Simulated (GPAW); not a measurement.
# RhCl3 monolayer in an electric field, part 2 of 2

How does RhCl3 monolayer screen a perpendicular field?

GPAW 26.7.0; GPAW, PAW setups; layer in a repeated cell with vacuum, relaxation of atoms and in-plane cell (the session's first sound run).

So far. Step 5 (Field on): The dipole is now -0.0726 e Å, against -5.2e-4 in the run without a field.

## (6) In a field

Level of this step: GPAW, PAW setups; slab in vacuum (GPAW).

run.py reads:

```python
import json
import numpy as np
from ase import Atoms
from gpaw import GPAW, PW
from gpaw.external import ConstantElectricField

slab = Atoms(
    ['Cl', 'Cl', 'Cl', 'Rh', 'Rh', 'Cl', 'Cl', 'Cl'],
    positions=[
        [3.93010, -0.00000, 8.00000],
        [-1.96505, 3.40356, 8.00000],
        [1.07619, 1.86401, 8.00000],
        [0.00000, 3.51172, 9.31714],
        [3.04124, 1.75586, 9.31714],
        [2.15238, 0.00000, 10.63428],
        [-1.07619, 1.86401, 10.63428],
        [1.96505, 3.40356, 10.63428]],
    cell=[[6.08247, 0.0, 0.0], [-3.04124, 5.26757, 0.0], [0.0, 0.0, 18.6343]],
    pbc=[True, True, False])

slab.calc = GPAW(mode=PW(400), xc='PBE', kpts={'size': (6, 6, 1), 'gamma': True},
                 occupations={'name': 'fermi-dirac', 'width': 0.05}, nbands='160%',
                 convergence={'density': 1e-05}, maxiter=200,
                 poissonsolver={'dipolelayer': 'xy'},
                 external=ConstantElectricField(-0.05, [0, 0, 1]),
                 symmetry={'tolerance': 1e-3}, txt='slab.txt')
result = {}
energy = slab.get_potential_energy()
fermi = slab.calc.get_fermi_level()
v = slab.calc.get_electrostatic_potential().mean((0, 1)) - fermi
n = slab.calc.get_pseudo_density().mean((0, 1))
L = slab.cell[2, 2]
z = np.arange(len(v)) * L / len(v)
low, high = slab.positions[:, 2].min(), slab.positions[:, 2].max()
below, above = np.interp([low - 5.8, high + 5.8], z, v)
slopes = [np.interp(x, z, np.gradient(v, z)) for x in (low - 5.8, high + 5.8)]
eps = np.array([[slab.calc.get_eigenvalues(k, s) for k in range(len(slab.calc.get_ibz_k_points()))]
                for s in range(slab.calc.get_number_of_spins())]) - fermi
top, bottom = eps[eps < 0].max(), eps[eps > 0].min()
dipole = slab.get_dipole_moment()[2]
print(f'energy {energy:.4f} eV, Fermi level {fermi:.4f} eV, dipole {dipole:.5f} e A')
print(f'potential 5.8 A off the faces, from the Fermi level: lower {below:.4f} eV, upper {above:.4f} eV')
print(f'slope of the potential there: lower {slopes[0]:.5f}, upper {slopes[1]:.5f} eV/A')
print(f'nearest levels on the mesh: {top:.4f} and {bottom:.4f} eV')
print('magnetic moment', round(slab.get_magnetic_moment(), 3))
result.update(energy=energy, fermi=fermi, dipole=dipole, below=below, above=above, slopes=slopes, edges=[top, bottom],
              z=z.tolist(), v=v.tolist(), n=n.tolist(), positions=slab.positions.tolist(),
              forces=slab.get_forces(apply_constraint=False).tolist(), moments=slab.get_magnetic_moments().tolist())
json.dump(result, open('result.json', 'w'))
```

Run with:

```console
$ OMP_NUM_THREADS=1 OPENBLAS_NUM_THREADS=1 python run.py
```

The log of the run:

```text
energy -30.2108 eV, Fermi level -2.9568 eV, dipole -0.03632 e A
potential 5.8 A off the faces, from the Fermi level: lower 5.6946 eV, upper 5.8998 eV
slope of the potential there: lower -0.00006, upper -0.00003 eV/A
nearest levels on the mesh: -0.7844 and 0.8377 eV
magnetic moment 0.0
```

Wall time 3.4 min (1 thread of AMD EPYC 9R14 (Zen 4), shared host); peak memory 0.56 GiB.

The electrostatic potential energy of an electron (without an applied field's), less the Fermi level, planar mean by z:

```csv
z (Å),"electrostatic potential energy of an electron (without an applied field's), less the Fermi level, planar mean (eV)"
0.0,5.80
0.5,5.69
1.0,5.69
1.5,5.69
2.0,5.69
2.5,5.69
3.0,5.69
3.5,5.69
4.0,5.69
4.5,5.69
5.0,5.69
5.5,5.68
6.0,5.65
6.5,5.43
7.0,4.25
7.5,-1.89
8.0,-14.3
8.5,-4.71
9.0,-5.56
9.5,-6.87
10.0,-3.51
10.5,-12.9
11.0,-5.36
11.5,3.61
12.0,5.48
12.5,5.82
13.0,5.88
13.5,5.90
14.0,5.90
14.5,5.90
15.0,5.90
15.5,5.90
16.0,5.90
16.5,5.90
17.0,5.90
17.5,5.90
18.0,5.90
18.5,5.84
```

## (7) Field on

Changes to run.py since step 6:

```diff
@@ -24,3 +24,3 @@
                  poissonsolver={'dipolelayer': 'xy'},
-                 external=ConstantElectricField(-0.05, [0, 0, 1]),
+                 external=ConstantElectricField(0.05, [0, 0, 1]),
                  symmetry={'tolerance': 1e-3}, txt='slab.txt')
```

The log of the run:

```text
energy -30.2108 eV, Fermi level -2.9568 eV, dipole 0.03633 e A
potential 5.8 A off the faces, from the Fermi level: lower 5.8998 eV, upper 5.6946 eV
slope of the potential there: lower 0.00003, upper 0.00006 eV/A
nearest levels on the mesh: -0.7844 and 0.8377 eV
magnetic moment 0.0
```

Run time: 3.4 min. Hardware: 1 thread; peak memory 0.56 GiB.

The electrostatic potential energy of an electron (without an applied field's), less the Fermi level, planar mean by z:

| z (Å) | electrostatic potential energy of an electron (without an applied field's), less the Fermi level, planar mean (eV) |
| --- | --- |
| 0 | 5.80 |
| 1 | 5.90 |
| 2 | 5.90 |
| 3 | 5.90 |
| 4 | 5.90 |
| 5 | 5.90 |
| 6 | 5.85 |
| 7 | 4.43 |
| 8 | -14.1 |
| 9 | -5.54 |
| 10 | -3.57 |
| 11 | -5.51 |
| 12 | 5.28 |
| 13 | 5.68 |
| 14 | 5.69 |
| 15 | 5.69 |
| 16 | 5.69 |
| 17 | 5.69 |
| 18 | 5.69 |

## (8) Field on

Changes to run.py since step 7:

```diff
@@ -24,3 +24,3 @@
                  poissonsolver={'dipolelayer': 'xy'},
-                 external=ConstantElectricField(0.05, [0, 0, 1]),
+                 external=ConstantElectricField(0.1, [0, 0, 1]),
                  symmetry={'tolerance': 1e-3}, txt='slab.txt')
```

The log of the run:

```text
energy -30.2136 eV, Fermi level -2.9570 eV, dipole 0.07265 e A
potential 5.8 A off the faces, from the Fermi level: lower 6.0026 eV, upper 5.5922 eV
slope of the potential there: lower 0.00007, upper 0.00010 eV/A
nearest levels on the mesh: -0.7845 and 0.8375 eV
magnetic moment 0.0
```

It took 3.4 min on 1 thread; peak memory 0.58 GiB.

Electrostatic potential energy of an electron (without an applied field's), less the Fermi level, planar mean against z:

| z (Å) | electrostatic potential energy of an electron (without an applied field's), less the Fermi level, planar mean (eV) |
| --- | --- |
| 0.0 | 5.80 |
| 0.5 | 6.00 |
| 1.0 | 6.00 |
| 1.5 | 6.00 |
| 2.0 | 6.00 |
| 2.5 | 6.00 |
| 3.0 | 6.00 |
| 3.5 | 6.00 |
| 4.0 | 6.00 |
| 4.5 | 6.00 |
| 5.0 | 6.00 |
| 5.5 | 5.99 |
| 6.0 | 5.95 |
| 6.5 | 5.73 |
| 7.0 | 4.52 |
| 7.5 | -1.66 |
| 8.0 | -14.1 |
| 8.5 | -4.60 |
| 9.0 | -5.52 |
| 9.5 | -6.90 |
| 10.0 | -3.60 |
| 10.5 | -13.0 |
| 11.0 | -5.58 |
| 11.5 | 3.34 |
| 12.0 | 5.18 |
| 12.5 | 5.52 |
| 13.0 | 5.58 |
| 13.5 | 5.59 |
| 14.0 | 5.59 |
| 14.5 | 5.59 |
| 15.0 | 5.59 |
| 15.5 | 5.59 |
| 16.0 | 5.59 |
| 16.5 | 5.59 |
| 17.0 | 5.59 |
| 17.5 | 5.59 |
| 18.0 | 5.59 |
| 18.5 | 5.72 |

The dipole is now 0.0726 e Å, against -5.2e-4 in the run without a field.

## (9) Field on

Changes to run.py since step 8:

```diff
@@ -24,3 +24,3 @@
                  poissonsolver={'dipolelayer': 'xy'},
-                 external=ConstantElectricField(0.1, [0, 0, 1]),
+                 external=ConstantElectricField(0.2, [0, 0, 1]),
                  symmetry={'tolerance': 1e-3}, txt='slab.txt')
```

The log of the run:

```text
energy -30.2245 eV, Fermi level -2.9578 eV, dipole 0.14531 e A
potential 5.8 A off the faces, from the Fermi level: lower 6.2091 eV, upper 5.3881 eV
slope of the potential there: lower 0.00016, upper 0.00019 eV/A
nearest levels on the mesh: -0.7843 and 0.8374 eV
magnetic moment 0.0
```

It took 3.4 min on 1 thread; peak memory 0.56 GiB.

The dipole is now 0.145 e Å, against -5.2e-4 in the run without a field.

## (10) In a field

Changes to run.py since step 9:

```diff
@@ -24,3 +24,3 @@
                  poissonsolver={'dipolelayer': 'xy'},
-                 external=ConstantElectricField(0.2, [0, 0, 1]),
+                 external=ConstantElectricField(0.3, [0, 0, 1]),
                  symmetry={'tolerance': 1e-3}, txt='slab.txt')
```

The log of the run:

```text
energy -30.2426 eV, Fermi level -2.9591 eV, dipole 0.21801 e A
potential 5.8 A off the faces, from the Fermi level: lower 6.4164 eV, upper 5.1847 eV
slope of the potential there: lower 0.00025, upper 0.00028 eV/A
nearest levels on the mesh: -0.7840 and 0.8371 eV
magnetic moment 0.0
```

It took 3.4 min on 1 thread; peak memory 0.56 GiB.

The dipole is now 0.218 e Å, against -5.2e-4 in the run without a field.

## (11) The series

The members are put on one axis.

This step: induced dipole against applied field (GPAW 26.7.0).

Table of dipole along the normal by field:

| field (V/Å) | dipole along the normal (e·Å) |
| --- | --- |
| -0.200 | -0.145 |
| -0.100 | -0.0726 |
| -0.050 | -0.0363 |
| 0.000 | -5.2e-4 |
| 0.050 | 0.0363 |
| 0.100 | 0.0726 |
| 0.200 | 0.145 |
| 0.300 | 0.218 |

## (12) A changed run

One more run, with changed settings.

This step: GPAW, PAW setups; slab in vacuum (GPAW 26.7.0).

Changes to run.py since step 10:

```diff
@@ -4,3 +4,2 @@
 from gpaw import GPAW, PW
-from gpaw.external import ConstantElectricField
 
@@ -20,7 +19,6 @@
 
-slab.calc = GPAW(mode=PW(400), xc='PBE', kpts={'size': (6, 6, 1), 'gamma': True},
+slab.calc = GPAW(mode=PW(140), xc='PBE', kpts={'size': (6, 6, 1), 'gamma': True},
                  occupations={'name': 'fermi-dirac', 'width': 0.05}, nbands='160%',
-                 convergence={'density': 1e-05}, maxiter=200,
+                 convergence={'density': 1e-05}, maxiter=100,
                  poissonsolver={'dipolelayer': 'xy'},
-                 external=ConstantElectricField(0.3, [0, 0, 1]),
                  symmetry={'tolerance': 1e-3}, txt='slab.txt')
```

The log of the run:

```text
energy -12.2361 eV, Fermi level -2.9127 eV, dipole -0.00052 e A
potential 5.8 A off the faces, from the Fermi level: lower 5.8118 eV, upper 5.8151 eV
slope of the potential there: lower -0.00640, upper 0.00640 eV/A
nearest levels on the mesh: -0.8887 and 0.9153 eV
magnetic moment 0.0
```

Elapsed: 17 s, on 1 thread; peak memory 0.18 GiB.

The run finished. A setting was moved off its sound value on purpose, so it serves as a test and not as the result.

The fault put into the input: a cutoff far too low (ecut = 140).

Side by side:

| quantity | this run | sound run | difference |
| --- | --- | --- | --- |
| upper work function (eV) | 5.8151 | 5.7987 | 0.0164 |
| lower work function (eV) | 5.8118 | 5.7955 | 0.0163 |
| upper ionisation energy (eV) | 6.7037 | 6.5834 | 0.120 |

One result that differs is the upper ionisation energy, 6.70 eV against 6.58 eV.

## (13) Summary of results

```yaml
work_function_both_faces_fermi_level_placed_in_the_gap_by_the_smearing: 5.80 eV
ionisation_energy_from_the_upper_face_highest_filled_level_on_the_mesh: 6.58 eV
electron_affinity_from_the_upper_face_lowest_empty_kohn_sham_level_on_the_mesh: 4.96 eV
dipole_along_the_normal: -5.2e-4 e Å
induced_dipole_per_field: 0.727 e Å per V/Å
out_of_plane_polarisability_per_area_alpha_eps_0_a: 4.10 Å
```

What this shows: The field induces 0.727 e Å per V/Å, a polarisable thickness α/(ε0 A) of 4.10 Å beside 2.63 Å between the outermost nuclei. A perfect conductor would give the distance between its two image planes; a dielectric of thickness t gives t(1 - 1/ε). The levels nearest the Fermi level on the mesh lie 1.62 eV apart, so the slab is gapped there: the smearing puts the Fermi level inside the gap, and from either face the ionisation energy is the work function plus 0.78 eV. Both are Kohn-Sham levels on the mesh, and semilocal gaps are too small, so the affinity tends to come out too large and the ionisation energy too small. The induced dipole is linear in the field over this range. The small printed dipole stands for a step of 2.9 meV from the lower to the upper face, and the probes find 3.2 meV; values this small are near the numerical noise of both. The layer's cell and atoms come from the relaxation; spin-orbit coupling and temperature are left out.

[Logs are printed without paths, hosts, clocks, repeated set-up lines and the standing remarks that a program may print on its own settings, such as how far it seeks lower states.]

[Hosts, paths, dates, database ids (printed as entryN), source tags and the programs' standing remarks are cut or masked in the printed files.]
